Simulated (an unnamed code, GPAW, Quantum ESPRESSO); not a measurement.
# VN2: valence-band photoemission, part 3 of 10

What would valence photoemission of VN2 look like, and what sets its shape?

unnamed code, Quantum ESPRESSO 7.5 and GPAW 26.7.0; DFT, PBE, plane-wave PAW, default files, scalar-relativistic (the session's first sound run).

So far. Step 2 (The base run): The starting moments died away, so the state found is non-magnetic. At the Fermi level the DOS is 2.59 states/eV a cell, and on the broadened curves V 3d holds 83 % of the total there.

**4. Antiparallel moments**

Level of this step: DFT, PBE+U, plane-wave PAW, default files, scalar-relativistic (unnamed code).

The spectrum can hang on the magnetic order, so an antiparallel start is tried.

File input.yaml:

```yaml
crystal:
  lattice:
    - [-2.15075, 2.15075, 2.49135]
    - [2.15075, -2.15075, 2.49135]
    - [2.15075, 2.15075, -2.49135]
  atoms:
    - { symbol: V, position: [0.75, 0.75, 0.0], spin: 2.0 }
    - { symbol: V, position: [0.25, 0.25, 0.0], spin: -2.0 }
    - { symbol: "N", position: [0.3849, 0.1151, 0.5] }
    - { symbol: "N", position: [0.8849, 0.3849, 0.2698] }
    - { symbol: "N", position: [0.6151, 0.8849, 0.5] }
    - { symbol: "N", position: [0.1151, 0.6151, 0.7302] }
magnetization:
  spin_polarized: true
kpoints:
  mp_grid: { grid: [8, 8, 8] }
  band_path:
    path:
      - [[0.0, 0.0, 0.0], [0.0, 0.0, 0.5], [0.25, 0.25, 0.25], [0.0, 0.5, 0.0], [0.0, 0.0, 0.0], [0.5, 0.5, -0.5], [0.436316, 0.563684, -0.436316]]
      - [[-0.436316, 0.436316, 0.436316], [0.0, 0.0, 0.0]]
      - [[0.0, 0.0, 0.5], [-0.372632, 0.372632, 0.5]]
      - [[0.5, 0.5, -0.372632], [0.5, 0.5, -0.5]]
    npoints: 10
scf:
  occupations: { method: fermi_dirac, width: 0.02 }
  n_extra_bands: 16
hamiltonian:
  xc: pbe
  pseudopotentials: { kind: paw }
  hubbard: [{ species: V, l: d, u_eff: 3.25 }]
output:
  forces: true
  stress: true
  dos:
    projected: true
    de: 0.05
    e_range: [-36, 12]
    nscf_kmesh: { grid: [14, 14, 14] }
  fatbands: true
```

Launch:

```bash
$ dft run input.yaml --threads 4 --pin off --max-ram 8192MiB --backend cpu --events-out ev --progress --plain --runs-dir out
```

Numbers of over 12 decimals in the logs are rounded to 6 here.

The log of the run:

```text
[...]
Crystal: 6 atoms, lattice volume = 46.097 Å³
Basis set: ecut = 420 eV, 873 PW (Γ), exchange–correlation on 54×54×54 points (8 copies of the dense FFT grid, shifted against one another)
Bands: 39, of which v1, the nominal top of the filled ones, is band 23 counted from 1 (22 counted from 0)
Symmetry: 8 space group operations
[...]
k-points: 59 of 512 (time reversal used)
[...]
Starting moments: Σ|m| = 4 μB on 2 of 6 sites
Starting magnetic order: antiferromagnet; an inversion exchanges its spin sublattices: spin-degenerate at every k-point
[...]
SCF iter   1: F=—  HF=-7355.557400 eV  |F-HF|=—  |Δ(HF+E_count)|=         —  Δρ=6.14e-2 (↑6.14e-2 ↓6.14e-2)  dr2=4.01e0  dr2_m=6.47e-1  M=0.000 μB ∫|m|=3.346 μB  β_m=0.30  ethr=3.10e-3  ⟨swp⟩=4.7  Hψ=16011  notcnv=0  defer=291
[...]
SCF iter  18: F=-7356.000803 eV  HF=-7356.000803 eV  |F-HF|=3.88e-9  |Δ(HF+E_count)|=   6.53e-8  Δρ=2.66e-6 (↑2.53e-6 ↓2.66e-6)  dr2=8.09e-9  dr2_m=8.57e-10  M=0.000 μB ∫|m|=2.199 μB  ethr=1.22e-10  ⟨swp⟩=2.0  Hψ=13480  notcnv=0
SCF 1 converged in 18 iterations: F = -7356.000803 eV  dr2 = 8.09e-9
[...]
SCF converged after 18 iterations
Magnetization: 0.0000 μB (23.0000 up, 23.0000 down)
Absolute magnetization: 2.2066 μB (∫|ρ↑−ρ↓|, with the PAW one-centre terms)
[...]
Per-site moments (μB) at R_I (Å): [(0.832827, 0.878732), (-0.832827, 0.878732), (-2.199218145756898e-8, 0.577649), (-2.1992181510407017e-8, 0.577649), (-2.19921815233011e-8, 0.577649), (-2.199218157296973e-8, 0.577649)]
Free energy (F): -7356.000803 eV
[...]
Internal energy: -7356.000749 eV  (E = F + TS)
E sigma→0 (E₀):  -7356.000776 eV
Entropy (-TS):   -0.000054 eV (-0.009 meV/atom)
Fermi energy:    16.879869 eV
[...]
--- Forces (eV/Å), atoms counted from 1 ---
  atom   1  V      0.00000000     0.00000000     0.00000000
  atom   2  V     -0.00000000     0.00000000     0.00000000
  atom   3  N     -0.24224534     0.24224534     0.00000000
  atom   4  N      0.24224534     0.24224534     0.00000000
  atom   5  N      0.24224534    -0.24224534    -0.00000000
  atom   6  N     -0.24224534    -0.24224534    -0.00000000
  max |Σ_I F_I| component: 2.78e-17 eV/Å
--- Stress (GPa, compression-positive) ---
        5.624314       0.000000       0.000000
        0.000000       5.624314       0.000000
        0.000000       0.000000      11.386140
  P = ⅓ Tr σ = 7.5449 GPa (75.449 kbar)
--- Band table (eV; the first three rows and the last of 118) ---
  k-point 0 ↑: bands = [... 19 lower, 14.0950, 14.8041, 14.8465, 14.8465, 18.3362, 18.6421, 18.6421, 19.3299, ... 12 higher]
  k-point 1 ↑: bands = [... 19 lower, 13.8783, 14.5303, 14.7910, 15.0643, 18.2843, 18.5460, 18.6004, 19.2118, ... 12 higher]
  k-point 2 ↑: bands = [... 19 lower, 13.4054, 14.2088, 14.8065, 15.4293, 17.9456, 18.3787, 18.8135, 19.0604, ... 12 higher]
  k-point 58 ↓: bands = [... 19 lower, 15.4997, 15.4997, 16.1719, 16.7821, 17.2180, 17.9084, 18.1076, 19.6161, ... 12 higher]
Occupation matrices written to <dir>
```

The job ended after 18 s (4 threads of INTEL XEON PLATINUM 8581C at 2.30GHz (Emerald Rapids), shared host; peak memory 0.87 GiB; 68 s of CPU time).

This step gave:

```
absolute magnetization       : 2.207 μB
site moments                 : 0.8328, -0.8328, -2.20e-8, -2.20e-8, -2.20e-8, -2.20e-8 μB
pressure                     : 7.545 GPa
gap on the k-mesh            : 0.1658 eV
gap on the path              : 0.0317 eV
least direct gap on the path : 0.0588 eV
valence top on path          : 0.1056 eV
```

The electronic bands at the labelled points (eV, zero at the valence-band maximum; # counts the bands kept):

```csv
point,up #12,up #13,up #14,up #15,down #12,down #13,down #14,down #15
Γ,-1.95,-1.95,1.54,1.85,-1.95,-1.95,1.54,1.85
halfway,-1.99,-1.37,1.15,1.58,-1.99,-1.37,1.15,1.58
X,-2.11,-0.71,0.85,1.75,-2.11,-0.71,0.85,1.75
halfway,-1.57,-1.17,0.99,1.98,-1.57,-1.17,0.99,1.98
P,-2.56,-0.49,1.38,1.50,-2.56,-0.49,1.38,1.50
halfway,-2.37,-0.55,1.41,1.45,-2.37,-0.55,1.41,1.45
N,-2.26,-0.60,1.33,1.40,-2.26,-0.60,1.33,1.40
halfway,-1.73,-1.46,1.36,1.46,-1.73,-1.46,1.36,1.46
Γ,-1.95,-1.95,1.54,1.85,-1.95,-1.95,1.54,1.85
halfway,-1.21,-1.04,0.94,1.55,-1.21,-1.04,0.94,1.55
M,-0.62,-0.01,0.42,1.11,-0.62,-0.01,0.42,1.11
halfway,-0.63,0.01,0.39,1.12,-0.63,0.01,0.39,1.12
S,-0.65,0.08,0.23,1.18,-0.65,0.08,0.23,1.18
jump to S0,-0.65,0.08,0.23,1.18,-0.65,0.08,0.23,1.18
halfway,-1.92,-1.32,1.03,1.48,-1.92,-1.32,1.03,1.48
Γ,-1.95,-1.95,1.54,1.85,-1.95,-1.95,1.54,1.85
jump to X,-2.11,-0.71,0.85,1.75,-2.11,-0.71,0.85,1.75
halfway,-1.85,-0.79,1.01,1.07,-1.85,-0.79,1.01,1.07
R,-0.68,-0.02,0.17,1.26,-0.68,-0.02,0.17,1.26
jump to G,-0.68,-0.02,0.17,1.26,-0.68,-0.02,0.17,1.26
halfway,-0.64,0.03,0.34,1.13,-0.64,0.03,0.34,1.13
M,-0.62,-0.01,0.42,1.11,-0.62,-0.01,0.42,1.11
```

Of the projections kept (V s, V d, N s, N p, not projected), the largest for each band there; the rest of the weight can lie on other orbitals:

```csv
point,up #12,up #13,up #14,up #15,down #12,down #13,down #14,down #15
Γ,N p 0.88,N p 0.88,V d 0.91,V d 0.93,N p 0.88,N p 0.88,V d 0.91,V d 0.93
X,V d 0.57,N p 0.96,V d 0.85,V d 0.98,V d 0.57,N p 0.96,V d 0.85,V d 0.98
P,V d 0.50,V d 0.59,V d 0.80,V d 0.77,V d 0.50,V d 0.59,V d 0.80,V d 0.77
N,N p 0.57,V d 0.59,V d 0.75,V d 0.66,N p 0.57,V d 0.59,V d 0.75,V d 0.66
Γ,N p 0.88,N p 0.88,V d 0.91,V d 0.93,N p 0.88,N p 0.88,V d 0.91,V d 0.93
M,V d 0.63,V d 0.90,V d 0.63,V d 0.57,V d 0.63,V d 0.90,V d 0.63,V d 0.57
```

This run's widths, added to any smearing of the DOS itself: Gaussian 0.45 eV, Lorentzian 0.1 eV plus 0.05 an eV of depth. The intensity by binding energy, zero at the valence-band maximum; values in % of the maximum within 13 eV:

```csv
binding energy (eV),21.2 eV,40.8 eV,1486.7 eV,2150 eV,8047.8 eV
-1,1.45,1.54,0.600,0.501,0.381
0,6.81,7.85,2.60,1.92,1.03
1,52.0,56.2,15.3,10.8,4.80
2,97.4,99.2,23.4,16.2,6.42
3,61.2,62.9,16.6,12.2,7.24
4,96.4,94.8,25.2,19.3,12.2
5,71.9,66.3,20.0,16.8,13.0
6,53.9,48.2,16.0,14.0,11.9
7,59.5,51.8,16.8,15.1,13.6
8,66.0,56.5,17.3,15.7,15.6
9,33.7,29.3,9.92,9.31,10.6
10,5.49,6.44,6.01,5.90,6.04
11,2.10,8.06,17.4,17.4,17.3
12,-,37.1,96.4,96.4,96.0
13,-,17.7,43.2,43.6,45.9
14,-,4.48,10.4,10.5,11.1
15,-,2.12,4.98,5.00,5.14
16,-,1.85,4.79,4.81,4.89
17,-,2.62,7.69,7.73,7.77
18,-,7.21,22.9,22.9,22.8
19,-,21.1,69.4,69.7,69.4
20,-,17.6,60.9,61.8,65.0
21,-,5.94,21.6,22.2,24.9
22,-,2.04,6.94,7.08,7.71
```

Spectra as before, but with a recipe of its own (widths, and in some runs the light), which changes peak heights and what is resolved: Gaussian 0.45 eV, Lorentzian 0.1 eV plus 0.05 times the binding energy, linear light, analyser at 30°, Fermi edge at 77 K; some photon energies differ too.

**5. With LDA**

This step: DFT, LDA, plane-wave PAW, default files, scalar-relativistic (unnamed code).

The run is repeated with LDA on the same cell, to see how much the levels hang on the functional.

input.yaml: that of step 4 with these lines changed.

```diff
@@ -7,3 +7,3 @@
     - { symbol: V, position: [0.75, 0.75, 0.0], spin: 2.0 }
-    - { symbol: V, position: [0.25, 0.25, 0.0], spin: -2.0 }
+    - { symbol: V, position: [0.25, 0.25, 0.0], spin: 2.0 }
     - { symbol: "N", position: [0.3849, 0.1151, 0.5] }
@@ -27,5 +27,4 @@
 hamiltonian:
-  xc: pbe
+  xc: lda
   pseudopotentials: { kind: paw }
-  hubbard: [{ species: V, l: d, u_eff: 3.25 }]
 output:
```

The log of the run:

```text
[...]
Crystal: 6 atoms, lattice volume = 46.097 Å³
Basis set: ecut = 420 eV, 873 PW (Γ)
Bands: 39, of which v1, the nominal top of the filled ones, is band 23 counted from 1 (22 counted from 0)
Symmetry: 16 space group operations
[...]
k-points: 59 of 512
[...]
Starting moments: Σ|m| = 4 μB on 2 of 6 sites
[...]
SCF iter   1: F=—  HF=-7221.405034 eV  |F-HF|=—  |Δ(HF+E_count)|=         —  Δρ=1.22e-1 (↑1.22e-1 ↓1.09e-1)  dr2=2.52e0  dr2_m=4.80e0  M=0.181 μB ∫|m|=0.286 μB  β_m=0.30  ethr=3.10e-3  ⟨swp⟩=5.1  Hψ=16282  notcnv=0  defer=84
[...]
SCF iter  13: F=-7219.904948 eV  HF=-7219.904948 eV  |F-HF|=4.18e-11  |Δ(HF+E_count)|=  2.55e-11  Δρ=1.62e-7 (↑1.38e-7 ↓1.62e-7)  dr2=4.56e-11  dr2_m=9.80e-14  M=-0.000 μB ∫|m|=0.000 μB  ethr=1.00e-12  ⟨swp⟩=6.3  Hψ=16434  notcnv=0
SCF 1 converged in 13 iterations: F = -7219.904948 eV  dr2 = 4.56e-11
[...]
SCF converged after 13 iterations
Magnetization: -0.0000 μB (23.0000 up, 23.0000 down)
Absolute magnetization: 0.0000 μB (∫|ρ↑−ρ↓|, with the PAW one-centre terms)
[...]
Per-site moments (μB) at R_I (Å): [(-5.920791274831889e-7, 0.878732), (-5.920791273720848e-7, 0.878732), (3.185363619672224e-8, 0.577649), (3.1853636264658665e-8, 0.577649), (3.185363625606742e-8, 0.577649), (3.1853636231872105e-8, 0.577649)]
Free energy (F): -7219.904948 eV
[...]
Internal energy: -7219.900782 eV  (E = F + TS)
E sigma→0 (E₀):  -7219.902865 eV
Entropy (-TS):   -0.004166 eV (-0.694 meV/atom)
Fermi energy:    17.006434 eV
[...]
--- Forces (eV/Å), atoms counted from 1 ---
  atom   1  V      0.00000000     0.00000000     0.00000000
  atom   2  V     -0.00000000     0.00000000     0.00000000
  atom   3  N     -0.50412748     0.50412748     0.00000000
  atom   4  N      0.50412748     0.50412748     0.00000000
  atom   5  N      0.50412748    -0.50412748     0.00000000
  atom   6  N     -0.50412748    -0.50412748     0.00000000
  max |Σ_I F_I| component: 4.44e-16 eV/Å
--- Stress (GPa, compression-positive) ---
      -20.519951      -0.000000       0.000000
       -0.000000     -20.519951      -0.000000
        0.000000       0.000000     -18.959221
  P = ⅓ Tr σ = -19.9997 GPa (-199.997 kbar)
--- Band table (eV; the first three rows and the last of 118) ---
  k-point 0 ↑: bands = [... 19 lower, 14.0850, 14.3364, 14.3703, 14.3703, 17.7380, 17.8816, 17.8816, 18.3309, ... 12 higher]
  k-point 1 ↑: bands = [... 19 lower, 13.9022, 14.1094, 14.4296, 14.4887, 17.5778, 17.8715, 18.0353, 18.0941, ... 12 higher]
  k-point 2 ↑: bands = [... 19 lower, 12.9797, 14.2873, 14.4059, 14.8924, 17.3040, 17.5910, 18.1373, 18.1561, ... 12 higher]
  k-point 58 ↓: bands = [... 19 lower, 14.8347, 14.8347, 16.7178, 16.8493, 16.8794, 16.9403, 17.0282, 18.9258, ... 12 higher]
```

Run time: 9.6 s. Hardware: 4 threads; peak memory 0.67 GiB; 32 s of CPU time.

Numbers from this step:

| Item | Value |
| --- | --- |
| free energy | -7219.9049 eV |
| energy at zero smearing | -7219.9029 eV |
| smearing term TS | 0.004166 eV |
| Fermi energy | 17.01 eV |
| symmetry operations | 16 |
| pressure | -20.00 GPa |
| zero of energy | Fermi level |
| share of occupied states in no projected shell | 0.0061 of the occupied states in the window |
| DOS at the Fermi level | 2.713 states/eV/cell |

The electronic bands at the labelled points (eV, zero at the Fermi level; # counts the bands kept):

```csv
point,up #11,up #12,up #13,up #14,down #11,down #12,down #13,down #14
Γ,-2.64,0.73,0.87,0.87,-2.64,0.73,0.87,0.87
halfway,-2.12,0.29,0.58,1.12,-2.12,0.29,0.58,1.12
X,-1.39,-0.01,0.75,1.09,-1.39,-0.01,0.75,1.09
halfway,-1.38,0.16,0.91,1.57,-1.38,0.16,0.91,1.57
P,0.09,0.09,0.73,0.73,0.09,0.09,0.73,0.73
halfway,0.00,0.00,0.83,0.83,0.00,0.00,0.83,0.83
N,0.17,0.17,0.72,0.72,0.17,0.17,0.72,0.72
halfway,-1.58,0.49,0.80,0.82,-1.58,0.49,0.80,0.82
Γ,-2.64,0.73,0.87,0.87,-2.64,0.73,0.87,0.87
halfway,-0.14,0.26,0.51,0.73,-0.14,0.26,0.51,0.73
M,-0.16,-0.13,-0.07,0.02,-0.16,-0.13,-0.07,0.02
halfway,-0.18,-0.07,-0.05,0.00,-0.18,-0.07,-0.05,0.00
S,-0.24,-0.03,0.03,0.12,-0.24,-0.03,0.03,0.12
jump to S0,-0.24,-0.03,0.03,0.12,-0.24,-0.03,0.03,0.12
halfway,-1.54,0.16,0.62,1.36,-1.54,0.16,0.62,1.36
Γ,-2.64,0.73,0.87,0.87,-2.64,0.73,0.87,0.87
jump to X,-1.39,-0.01,0.75,1.09,-1.39,-0.01,0.75,1.09
halfway,-0.95,0.20,0.25,0.93,-0.95,0.20,0.25,0.93
R,-0.31,-0.05,0.12,0.30,-0.31,-0.05,0.12,0.30
jump to G,-0.31,-0.05,0.12,0.30,-0.31,-0.05,0.12,0.30
halfway,-0.20,-0.03,-0.01,-0.01,-0.20,-0.03,-0.01,-0.01
M,-0.16,-0.13,-0.07,0.02,-0.16,-0.13,-0.07,0.02
```

Of the projections kept (V s, V d, N s, N p, not projected), the largest for each band there; the rest of the weight can lie on other orbitals:

```csv
point,up #11,up #12,up #13,up #14,down #11,down #12,down #13,down #14
Γ,N p 0.88,V d 1.00,V d 0.93,V d 0.93,N p 0.88,V d 1.00,V d 0.93,V d 0.93
X,N p 0.96,V d 0.87,V d 1.00,V d 0.90,N p 0.96,V d 0.87,V d 1.00,V d 0.90
P,V d 0.86,V d 0.86,V d 0.78,V d 0.78,V d 0.86,V d 0.86,V d 0.78,V d 0.78
N,V d 0.78,V d 0.78,V d 0.74,V d 0.74,V d 0.78,V d 0.78,V d 0.74,V d 0.74
Γ,N p 0.88,V d 1.00,V d 0.93,V d 0.93,N p 0.88,V d 1.00,V d 0.93,V d 0.93
M,V d 0.69,V d 0.61,V d 0.82,V d 1.00,V d 0.69,V d 0.61,V d 0.82,V d 1.00
```

Side by side:

```csv
quantity,this run,base run,difference
DOS at the Fermi level (states/eV/cell),2.7135,2.5908,0.123
```

The starting moments have collapsed: the run ends non-magnetic.

[end of part 3 of 10]

[Logs are printed without paths, hosts, clocks, repeated set-up lines and the standing remarks that a program may print on its own settings, such as how far it seeks lower states.]

[Hosts, paths, dates, database ids (printed as entryN), source tags and the programs' standing remarks are cut or masked in the printed files.]

[Maps of the electrostatic potential energy from the unnamed code leave out the sawtooth potential of an applied field or a dipole correction, so their vacuum need not be flat; work functions include it.]

[Peak lists hold at most the 14 tallest peaks of each spectrum; further lines can be left out.]
